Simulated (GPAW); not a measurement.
# 1T-VO2 monolayer: work function by functional and basis

How far do functional and basis move the work function of 1T-VO2 monolayer?

Method: GPAW, PAW setups; layer in a repeated cell with vacuum, relaxation of atoms and in-plane cell, in the first sound run; inputs show where later runs differ, in GPAW 26.7.0.

### Step 1. Set-up

The cell holds 3 atoms: 2 O and 1 V. Its edges and angles: a = 2.965 Å, b = 2.965 Å, c = 20.282 Å, α = 90.0°, β = 90.0°, γ = 120.0°. Vacuum lies along c.

### Step 2. Relaxation

The atoms are relaxed first, since the surface dipole, and with it the work function, follows the positions of the outer layers.

Contents of run.py:

```python
import json
import numpy as np
from ase import Atoms
from ase.filters import FrechetCellFilter
from ase.optimize import BFGS
from gpaw import GPAW, PW

slab = Atoms(
    ['O', 'V', 'O'],
    positions=[
        [1.48237, 0.85584, 9.00000],
        [0.00000, 0.00000, 10.14078],
        [-0.00000, 1.71169, 11.28155]],
    cell=[[2.96473, 0.0, 0.0], [-1.48237, 2.56753, 0.0], [0.0, 0.0, 20.2816]],
    pbc=[True, True, True],
    magmoms=[0.0, 1.0, 0.0])

slab.calc = GPAW(mode=PW(600), xc='PBE', kpts={'size': (12, 12, 1), 'gamma': True},
                 occupations={'name': 'fermi-dirac', 'width': 0.05}, nbands='160%',
                 convergence={'density': 1e-05}, maxiter=200,
                 symmetry={'tolerance': 1e-3}, txt='slab.txt')
result = {}
# The in-plane cell is free; stress needs a cell that repeats along all three vectors
path = []
opt = BFGS(FrechetCellFilter(slab, mask=[1, 1, 0, 0, 0, 1]), maxstep=0.2)
opt.attach(lambda: path.append((slab.get_potential_energy(), slab.positions.tolist(), slab.get_forces().tolist())))
result['relaxed'] = bool(opt.run(fmax=0.02, steps=45))
result['path'] = path
result['cell'] = slab.cell.tolist()
print('in-plane lattice', slab.cell.cellpar().round(4)[[0, 1, 5]])
energy = slab.get_potential_energy()
fermi = slab.calc.get_fermi_level()
v = slab.calc.get_electrostatic_potential().mean((0, 1)) - fermi
n = slab.calc.get_pseudo_density().mean((0, 1))
L = slab.cell[2, 2]
z = np.arange(len(v)) * L / len(v)
low, high = slab.positions[:, 2].min(), slab.positions[:, 2].max()
below, above = np.interp([low - 6.8, high + 6.8], z, v)
slopes = [np.interp(x, z, np.gradient(v, z)) for x in (low - 6.8, high + 6.8)]
eps = np.array([[slab.calc.get_eigenvalues(k, s) for k in range(len(slab.calc.get_ibz_k_points()))]
                for s in range(slab.calc.get_number_of_spins())]) - fermi
top, bottom = eps[eps < 0].max(), eps[eps > 0].min()
dipole = slab.get_dipole_moment()[2]
print(f'energy {energy:.4f} eV, Fermi level {fermi:.4f} eV, dipole {dipole:.5f} e A')
print(f'potential 6.8 A off the faces, from the Fermi level: lower {below:.4f} eV, upper {above:.4f} eV')
print(f'slope of the potential there: lower {slopes[0]:.5f}, upper {slopes[1]:.5f} eV/A')
print(f'nearest levels on the mesh: {top:.4f} and {bottom:.4f} eV')
print('magnetic moment', round(slab.get_magnetic_moment(), 3))
result.update(energy=energy, fermi=fermi, dipole=dipole, below=below, above=above, slopes=slopes, edges=[top, bottom],
              z=z.tolist(), v=v.tolist(), n=n.tolist(), positions=slab.positions.tolist(),
              forces=slab.get_forces(apply_constraint=False).tolist(), moments=slab.get_magnetic_moments().tolist())
json.dump(result, open('result.json', 'w'))
```

Command:

```bash
$ OMP_NUM_THREADS=1 OPENBLAS_NUM_THREADS=1 python run.py
```

What it wrote:

```text
Step          Energy          fmax
BFGS:    0      -24.704261        2.635812
BFGS:    1      -24.963613        1.978245
BFGS:    2      -25.166011        0.863895
BFGS:    3      -25.219266        0.179385
BFGS:    4      -25.217097        0.077431
BFGS:    5      -25.215922        0.063021
BFGS:    6      -25.211277        0.062899
BFGS:    7      -25.209631        0.028770
BFGS:    8      -25.209644        0.004414
in-plane lattice [  2.8536   2.8536 120.0001]
energy -25.2030 eV, Fermi level -3.8593 eV, dipole -0.00038 e A
potential 6.8 A off the faces, from the Fermi level: lower 6.6286 eV, upper 6.6309 eV
slope of the potential there: lower -0.00070, upper -0.00026 eV/A
nearest levels on the mesh: -0.0045 and 0.0122 eV
magnetic moment 1.0
```

The job ended after 11 min (1 thread of Arm Neoverse V2, shared host; peak memory 0.42 GiB).

This step gave:

```
dipole along the normal                    : -3.81e-4 e·Å
levels nearest the Fermi level on the mesh : -0.004541, 0.01225 eV from the Fermi level
site moments                               : -0.008182, 0.9420, -0.008182 μB
sum of the site moments                    : 0.9256 μB
```

The electrostatic potential energy of an electron (without an applied field's), less the Fermi level, planar mean by z:

| z (Å) | electrostatic potential energy of an electron (without an applied field's), less the Fermi level, planar mean (eV) |
| --- | --- |
| 0 | 6.63 |
| 1 | 6.63 |
| 2 | 6.63 |
| 3 | 6.63 |
| 4 | 6.63 |
| 5 | 6.63 |
| 6 | 6.62 |
| 7 | 6.61 |
| 8 | 6.19 |
| 9 | -9.91 |
| 10 | -18.7 |
| 11 | -12.1 |
| 12 | 5.37 |
| 13 | 6.60 |
| 14 | 6.63 |
| 15 | 6.63 |
| 16 | 6.63 |
| 17 | 6.63 |
| 18 | 6.63 |
| 19 | 6.63 |
| 20 | 6.63 |

The pseudo valence density, planar mean oscillates, so the rows of the table below give means over windows of 0.5 Å about each position, cut where the curve ends. Its maxima inside the range that stand out by 2 % of the span (Å: e/Å³): 9.13: 1.07, 10.14: 2.13, 11.15: 1.07. Its minima: 9.46: 0.889, 10.82: 0.889.

Table of pseudo valence density, planar mean by z; means over each step:

| z (Å) | pseudo valence density, planar mean (e/Å³) |
| --- | --- |
| 6.5 | 1.5e-4 |
| 7.0 | 9.5e-4 |
| 7.5 | 0.00619 |
| 8.0 | 0.0436 |
| 8.5 | 0.296 |
| 9.0 | 0.906 |
| 9.5 | 0.977 |
| 10.0 | 1.75 |
| 10.5 | 1.32 |
| 11.0 | 0.984 |
| 11.5 | 0.648 |
| 12.0 | 0.135 |
| 12.5 | 0.0189 |
| 13.0 | 0.00278 |
| 13.5 | 4.4e-4 |
| 14.0 | 7.2e-5 |

Site moment by atom:

| atom | site moment (μB) |
| --- | --- |
| O1 | -0.008 |
| V2 | 0.942 |
| O3 | -0.008 |

The relaxation lowered the energy of the cell by 0.506 eV (energies extrapolated to zero smearing; the optimiser's log prints free energies). The largest force left on a free atom is 0.0041 eV/Å.

### Step 3. The slab's potential

With the geometry fixed, the planar mean of the potential gives the vacuum level on each side.

This step: GPAW, PAW setups; slab in vacuum (GPAW 26.7.0).

The cell differs from the one that the last finished run ended in (c 20.282 → 20.047 Å).

Edit run.py of step 2 so:

```diff
@@ -3,4 +3,2 @@
 from ase import Atoms
-from ase.filters import FrechetCellFilter
-from ase.optimize import BFGS
 from gpaw import GPAW, PW
@@ -10,22 +8,15 @@
     positions=[
-        [1.48237, 0.85584, 9.00000],
-        [0.00000, 0.00000, 10.14078],
-        [-0.00000, 1.71169, 11.28155]],
-    cell=[[2.96473, 0.0, 0.0], [-1.48237, 2.56753, 0.0], [0.0, 0.0, 20.2816]],
-    pbc=[True, True, True],
+        [1.42682, 0.82377, 9.00000],
+        [-0.00000, -0.00000, 10.02344],
+        [-0.00000, 1.64755, 11.04687]],
+    cell=[[2.85364, -0.0, 0.0], [-1.42682, 2.47132, 0.0], [0.0, 0.0, 20.0469]],
+    pbc=[True, True, False],
     magmoms=[0.0, 1.0, 0.0])
 
-slab.calc = GPAW(mode=PW(600), xc='PBE', kpts={'size': (12, 12, 1), 'gamma': True},
+slab.calc = GPAW(mode=PW(500), xc='PBE', kpts={'size': (12, 12, 1), 'gamma': True},
                  occupations={'name': 'fermi-dirac', 'width': 0.05}, nbands='160%',
                  convergence={'density': 1e-05}, maxiter=200,
+                 poissonsolver={'dipolelayer': 'xy'},
                  symmetry={'tolerance': 1e-3}, txt='slab.txt')
 result = {}
-# The in-plane cell is free; stress needs a cell that repeats along all three vectors
-path = []
-opt = BFGS(FrechetCellFilter(slab, mask=[1, 1, 0, 0, 0, 1]), maxstep=0.2)
-opt.attach(lambda: path.append((slab.get_potential_energy(), slab.positions.tolist(), slab.get_forces().tolist())))
-result['relaxed'] = bool(opt.run(fmax=0.02, steps=45))
-result['path'] = path
-result['cell'] = slab.cell.tolist()
-print('in-plane lattice', slab.cell.cellpar().round(4)[[0, 1, 5]])
 energy = slab.get_potential_energy()
```

What it wrote:

```text
energy -24.5275 eV, Fermi level -3.8208 eV, dipole -0.00020 e A
potential 6.8 A off the faces, from the Fermi level: lower 6.6239 eV, upper 6.6295 eV
slope of the potential there: lower -0.00098, upper 0.00098 eV/A
nearest levels on the mesh: -0.0059 and 0.0114 eV
magnetic moment 1.0
```

It took 53 s on 1 thread; peak memory 0.24 GiB.

Numbers from this step:

```
dipole along the normal                    : -2.01e-4 e·Å
levels nearest the Fermi level on the mesh : -0.005916, 0.01143 eV from the Fermi level
upper work function                        : 6.629 eV
lower work function                        : 6.624 eV
site moments                               : -0.008339, 0.9423, -0.008339 μB
```

Electrostatic potential energy of an electron (without an applied field's), less the Fermi level, planar mean against z:

| z (Å) | electrostatic potential energy of an electron (without an applied field's), less the Fermi level, planar mean (eV) |
| --- | --- |
| 0 | 6.63 |
| 1 | 6.62 |
| 2 | 6.62 |
| 3 | 6.62 |
| 4 | 6.62 |
| 5 | 6.62 |
| 6 | 6.62 |
| 7 | 6.60 |
| 8 | 5.93 |
| 9 | -12.6 |
| 10 | -19.8 |
| 11 | -12.9 |
| 12 | 5.80 |
| 13 | 6.60 |
| 14 | 6.62 |
| 15 | 6.63 |
| 16 | 6.63 |
| 17 | 6.63 |
| 18 | 6.63 |
| 19 | 6.63 |

The pseudo valence density, planar mean oscillates, so the rows of the table below give means over windows of 0.5 Å about each position, cut where the curve ends. Its maxima inside the range that stand out by 2 % of the span (Å: e/Å³): 8.97: 1.06, 9.93: 2.03, 11.07: 1.06. Its minima: 9.36: 0.888, 10.69: 0.888.

Table of pseudo valence density, planar mean by z; means over each step:

| z (Å) | pseudo valence density, planar mean (e/Å³) |
| --- | --- |
| 6.0 | 4.3e-5 |
| 6.5 | 2.5e-4 |
| 7.0 | 0.00145 |
| 7.5 | 0.0103 |
| 8.0 | 0.0716 |
| 8.5 | 0.430 |
| 9.0 | 0.968 |
| 9.5 | 1.06 |
| 10.0 | 1.85 |
| 10.5 | 1.13 |
| 11.0 | 0.986 |
| 11.5 | 0.483 |
| 12.0 | 0.0882 |
| 12.5 | 0.0118 |
| 13.0 | 0.00182 |
| 13.5 | 3.0e-4 |
| 14.0 | 4.7e-5 |

Force by atom:

| atom | x (eV/Å) | y (eV/Å) | z (eV/Å) | size |
| --- | --- | --- | --- | --- |
| O1 | 0.0000 | 0.0000 | -0.0659 | 0.0659 |
| V2 | 0.0000 | 0.0000 | 0.0000 | 0.0000 |
| O3 | 0.0000 | 0.0000 | 0.0659 | 0.0659 |

The potential is flat to 9.8e-4 eV/Å where it is read, so the vacuum is wide enough.

### Step 4. Self-consistent run: xc = "LDA"

The same geometry under LDA, to see how far the functional moves the levels against the vacuum.

Edit run.py of step 3 so:

```diff
@@ -15,3 +15,3 @@
 
-slab.calc = GPAW(mode=PW(500), xc='PBE', kpts={'size': (12, 12, 1), 'gamma': True},
+slab.calc = GPAW(mode=PW(500), xc='LDA', kpts={'size': (12, 12, 1), 'gamma': True},
                  occupations={'name': 'fermi-dirac', 'width': 0.05}, nbands='160%',
```

What it wrote:

```text
energy -27.1721 eV, Fermi level -4.1008 eV, dipole -0.00020 e A
potential 6.8 A off the faces, from the Fermi level: lower 6.9035 eV, upper 6.9091 eV
slope of the potential there: lower -0.00099, upper 0.00099 eV/A
nearest levels on the mesh: -0.0001 and 0.0124 eV
magnetic moment 0.999
```

Wall time 48 s (1 thread); peak memory 0.23 GiB.

This step gave:

```yaml
levels_nearest_the_fermi_level_on_the_mesh: -1.07e-4, 0.01237 eV from the Fermi level
upper_work_function: 6.909 eV
lower_work_function: 6.904 eV
site_moments: 0.002964, 0.9035, 0.002964 μB
sum_of_the_site_moments: 0.9094 μB
```

Table of electrostatic potential energy of an electron (without an applied field's), less the Fermi level, planar mean by z:

| z (Å) | electrostatic potential energy of an electron (without an applied field's), less the Fermi level, planar mean (eV) |
| --- | --- |
| 0.0 | 6.91 |
| 0.5 | 6.90 |
| 1.0 | 6.90 |
| 1.5 | 6.90 |
| 2.0 | 6.90 |
| 2.5 | 6.90 |
| 3.0 | 6.90 |
| 3.5 | 6.90 |
| 4.0 | 6.90 |
| 4.5 | 6.90 |
| 5.0 | 6.90 |
| 5.5 | 6.90 |
| 6.0 | 6.90 |
| 6.5 | 6.90 |
| 7.0 | 6.88 |
| 7.5 | 6.80 |
| 8.0 | 6.22 |
| 8.5 | 2.17 |
| 9.0 | -12.3 |
| 9.5 | -10.8 |
| 10.0 | -19.4 |
| 10.5 | -11.4 |
| 11.0 | -12.6 |
| 11.5 | 1.17 |
| 12.0 | 6.08 |
| 12.5 | 6.78 |
| 13.0 | 6.88 |
| 13.5 | 6.90 |
| 14.0 | 6.90 |
| 14.5 | 6.91 |
| 15.0 | 6.91 |
| 15.5 | 6.91 |
| 16.0 | 6.91 |
| 16.5 | 6.91 |
| 17.0 | 6.91 |
| 17.5 | 6.91 |
| 18.0 | 6.91 |
| 18.5 | 6.91 |
| 19.0 | 6.91 |
| 19.5 | 6.91 |

The pseudo valence density, planar mean oscillates, so the rows of the table below give means over windows of 1 Å about each position, cut where the curve ends. Its maxima inside the range that stand out by 2 % of the span (Å: e/Å³): 9.0: 1.06, 9.9: 2.03, 11.1: 1.06. Its minima: 9.4: 0.888, 10.7: 0.888.

The pseudo valence density, planar mean by z; means over each step:

z (Å), pseudo valence density, planar mean (e/Å³) and a bar:
```
        6       0.00 
        7       0.00 
        8       0.11 ##
        9       0.86 #################
       10       1.55 ##############################
       11       0.89 #################
       12       0.13 ##
       13       0.00 
       14       0.00
```

Site moment by atom:

| atom | site moment (μB) |
| --- | --- |
| O1 | 0.003 |
| V2 | 0.904 |
| O3 | 0.003 |

Force by atom:

| atom | x (eV/Å) | y (eV/Å) | z (eV/Å) | size |
| --- | --- | --- | --- | --- |
| O1 | 0.000 | 0.000 | 0.957 | 0.957 |
| V2 | 0.000 | 0.000 | 0.000 | 0.000 |
| O3 | 0.000 | 0.000 | -0.957 | 0.957 |

The upper face's work function is 6.909 eV, against 6.629 eV in the first plane-wave PBE run at this geometry.

### Step 5. Self-consistent run: xc = "RPBE"

The same geometry under RPBE, to see how far the functional moves the levels against the vacuum.

Edit run.py of step 4 so:

```diff
@@ -15,3 +15,3 @@
 
-slab.calc = GPAW(mode=PW(500), xc='LDA', kpts={'size': (12, 12, 1), 'gamma': True},
+slab.calc = GPAW(mode=PW(500), xc='RPBE', kpts={'size': (12, 12, 1), 'gamma': True},
                  occupations={'name': 'fermi-dirac', 'width': 0.05}, nbands='160%',
```

What it wrote:

```text
energy -23.2894 eV, Fermi level -3.7017 eV, dipole -0.00020 e A
potential 6.8 A off the faces, from the Fermi level: lower 6.5032 eV, upper 6.5089 eV
slope of the potential there: lower -0.00098, upper 0.00098 eV/A
nearest levels on the mesh: -0.0066 and 0.0112 eV
magnetic moment 1.0
```

It took 53 s on 1 thread; peak memory 0.24 GiB.

This step gave:

```yaml
levels_nearest_the_fermi_level_on_the_mesh: -0.006587, 0.01118 eV from the Fermi level
upper_work_function: 6.509 eV
lower_work_function: 6.503 eV
site_moments: -0.01400, 0.9585, -0.01400 μB
sum_of_the_site_moments: 0.9305 μB
```

The upper face's work function is 6.509 eV, against 6.629 eV in the first plane-wave PBE run at this geometry.

### Step 6. Self-consistent run: xc = "revPBE"

The same geometry under revPBE, to see how far the functional moves the levels against the vacuum.

Edit run.py of step 5 so:

```diff
@@ -15,3 +15,3 @@
 
-slab.calc = GPAW(mode=PW(500), xc='RPBE', kpts={'size': (12, 12, 1), 'gamma': True},
+slab.calc = GPAW(mode=PW(500), xc='revPBE', kpts={'size': (12, 12, 1), 'gamma': True},
                  occupations={'name': 'fermi-dirac', 'width': 0.05}, nbands='160%',
```

What it wrote:

```text
energy -23.4742 eV, Fermi level -3.7105 eV, dipole -0.00020 e A
potential 6.8 A off the faces, from the Fermi level: lower 6.5072 eV, upper 6.5128 eV
slope of the potential there: lower -0.00098, upper 0.00098 eV/A
nearest levels on the mesh: -0.0065 and 0.0110 eV
magnetic moment 1.0
```

It took 50 s on 1 thread; peak memory 0.24 GiB.

Numbers from this step:

```yaml
levels_nearest_the_fermi_level_on_the_mesh: -0.006463, 0.01098 eV from the Fermi level
upper_work_function: 6.513 eV
lower_work_function: 6.507 eV
site_moments: -0.01260, 0.9545, -0.01260 μB
sum_of_the_site_moments: 0.9292 μB
```

Electrostatic potential energy of an electron (without an applied field's), less the Fermi level, planar mean against z:

z (Å), electrostatic potential energy of an electron (without an applied field's), less the Fermi level, planar mean (eV) and a bar from the least value:
```
      0.0        6.5 ##############################
      0.5        6.5 ##############################
      1.0        6.5 ##############################
      1.5        6.5 ##############################
      2.0        6.5 ##############################
      2.5        6.5 ##############################
      3.0        6.5 ##############################
      3.5        6.5 ##############################
      4.0        6.5 ##############################
      4.5        6.5 ##############################
      5.0        6.5 ##############################
      5.5        6.5 ##############################
      6.0        6.5 ##############################
      6.5        6.5 ##############################
      7.0        6.5 ##############################
      7.5        6.4 ##############################
      8.0        5.8 #############################
      8.5        1.8 #########################
      9.0      -12.7 ########
      9.5      -11.2 ##########
     10.0      -19.8 
     10.5      -11.8 #########
     11.0      -13.0 ########
     11.5        0.8 ########################
     12.0        5.7 #############################
     12.5        6.4 ##############################
     13.0        6.5 ##############################
     13.5        6.5 ##############################
     14.0        6.5 ##############################
     14.5        6.5 ##############################
     15.0        6.5 ##############################
     15.5        6.5 ##############################
     16.0        6.5 ##############################
     16.5        6.5 ##############################
     17.0        6.5 ##############################
     17.5        6.5 ##############################
     18.0        6.5 ##############################
     18.5        6.5 ##############################
     19.0        6.5 ##############################
     19.5        6.5 ##############################
```

The upper face's work function is 6.513 eV, against 6.629 eV in the first plane-wave PBE run at this geometry.

### Step 7. Self-consistent run: xc = "vdW-DF2"

The same geometry under vdW-DF2, to see how far the functional moves the levels against the vacuum (the van der Waals functionals take revPBE setups).

Edit run.py of step 6 so:

```diff
@@ -15,3 +15,3 @@
 
-slab.calc = GPAW(mode=PW(500), xc='revPBE', kpts={'size': (12, 12, 1), 'gamma': True},
+slab.calc = GPAW(mode=PW(500), xc='vdW-DF2', kpts={'size': (12, 12, 1), 'gamma': True},
                  occupations={'name': 'fermi-dirac', 'width': 0.05}, nbands='160%',
```

What it wrote:

```text
energy -89.1836 eV, Fermi level -4.2909 eV, dipole -0.00020 e A
potential 6.8 A off the faces, from the Fermi level: lower 7.1678 eV, upper 7.1734 eV
slope of the potential there: lower -0.00095, upper 0.00095 eV/A
nearest levels on the mesh: -0.0156 and 0.0149 eV
magnetic moment 1.0
```

It took 63 s on 1 thread; peak memory 0.37 GiB.

Numbers from this step:

```yaml
dipole_along_the_normal: -2.00e-4 e·Å
levels_nearest_the_fermi_level_on_the_mesh: -0.01558, 0.01491 eV from the Fermi level
upper_work_function: 7.173 eV
lower_work_function: 7.168 eV
site_moments: -7.92e-4, 0.9333, -7.92e-4 μB
sum_of_the_site_moments: 0.9317 μB
```

The upper face's work function is 7.173 eV, against 6.629 eV in the first plane-wave PBE run at this geometry.

### Step 8. OptPBE vdW: xc = "optPBE-vdW"

The same geometry under optPBE-vdW, to see how far the functional moves the levels against the vacuum (the van der Waals functionals take revPBE setups).

Edit run.py of step 7 so:

```diff
@@ -15,3 +15,3 @@
 
-slab.calc = GPAW(mode=PW(500), xc='vdW-DF2', kpts={'size': (12, 12, 1), 'gamma': True},
+slab.calc = GPAW(mode=PW(500), xc='optPBE-vdW', kpts={'size': (12, 12, 1), 'gamma': True},
                  occupations={'name': 'fermi-dirac', 'width': 0.05}, nbands='160%',
```

What it wrote:

```text
energy -37.1647 eV, Fermi level -4.0640 eV, dipole -0.00020 e A
potential 6.8 A off the faces, from the Fermi level: lower 6.8954 eV, upper 6.9010 eV
slope of the potential there: lower -0.00100, upper 0.00100 eV/A
nearest levels on the mesh: -0.0079 and 0.0121 eV
magnetic moment 1.0
```

It took 63 s on 1 thread; peak memory 0.37 GiB.

This step gave:

```yaml
levels_nearest_the_fermi_level_on_the_mesh: -0.007947, 0.01207 eV from the Fermi level
upper_work_function: 6.901 eV
lower_work_function: 6.895 eV
site_moments: -0.008025, 0.9449, -0.008025 μB
sum_of_the_site_moments: 0.9288 μB
```

The upper face's work function is 6.901 eV, against 6.629 eV in the first plane-wave PBE run at this geometry.

(Continued in part 2 of 2.)

[Logs are printed without paths, hosts, clocks, repeated set-up lines and the standing remarks that a program may print on its own settings, such as how far it seeks lower states.]

[Hosts, paths, dates, database ids (printed as entryN), source tags and the programs' standing remarks are cut or masked in the printed files.]
